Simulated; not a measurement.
Records of electronic-structure calculations.

```json
{"subject": "Lattice dynamics of NiTe2 monolayer (1T)", "lattice_ang": [[3.6438, 0.0, -0.0], [-1.8219, 3.1556, 0.0], [-0.0, 0.0, 30.424]], "atoms": [["Ni", 0.0, 1.0, 0.3287], ["Te", 0.3333, 0.6667, 0.3739], ["Te", 0.6667, 0.3333, 0.2835]], "method": "DFT LDA, scalar-relativistic, plane waves, PAW", "program": "unnamed code", "settings_of_one_run": "cutoff 420 eV, 15×15×1 k-mesh, 3×3×1 q-mesh, Methfessel-Paxton occupations, smearing width 0.15 eV", "cost": "2 runs, 6.5 min in all on 8 threads of Arm Neoverse V2, shared host (the runs of this entry)", "notes": "This run has no spin polarisation, although Ni can carry a moment. Values taken over the cell’s volume include its vacuum. The program’s warnings: eigensolver not converged and symmetry narrowed by fft grid. With no gap, or one that is small against the smearing, the frequencies hang on the k mesh and the smearing, most of all near Kohn anomalies. The phonon runs are without spin polarisation, although Ni often carries a moment. In a sheet or slab the interpolated bending branch near Γ is rough, since the rotational sum rule isn’t imposed. Spin-orbit coupling is left out, which can matter for the heavy elements here. A phonon run warned that its eigensolver left some bands unconverged in a pass. The starting cell was built on a prototype and not taken from a measurement. These are harmonic frequencies at zero temperature: anharmonic shifts, linewidths and thermal expansion are left out.", "results": {"space_group_within_0p01_a": "P-3m1", "area_per_atom": "3.83 Å²", "electronic_character": "no gap on this mesh", "highest_optical_mode_at_the_zone_centre_no_lo_to_term": "249 cm⁻¹", "lowest_optical_zone_centre_mode": "111 cm⁻¹", "lowest_mode_on_the_q_mesh_acoustic_modes_at_gamma_apart": "45.4 cm⁻¹", "highest_frequency_on_the_path_or_at_a_solved_wavevector": "250 cm⁻¹", "zero_point_energy_per_atom": "26.0 meV", "heat_capacity_at_300_k": "23.8 J/(mol atoms K)", "vibrational_entropy_at_300_k": "39.9 J/(mol atoms K)", "imaginary_modes_on_the_3x3x1_q_mesh": "none"}}
```

[Logs are printed without paths, hosts, clocks, repeated set-up lines and the standing remarks that a program may print on its own settings, such as how far it seeks lower states.]

[Hosts, paths, dates, database ids (printed as entryN), source tags and the programs' standing remarks are cut or masked in the printed files.]
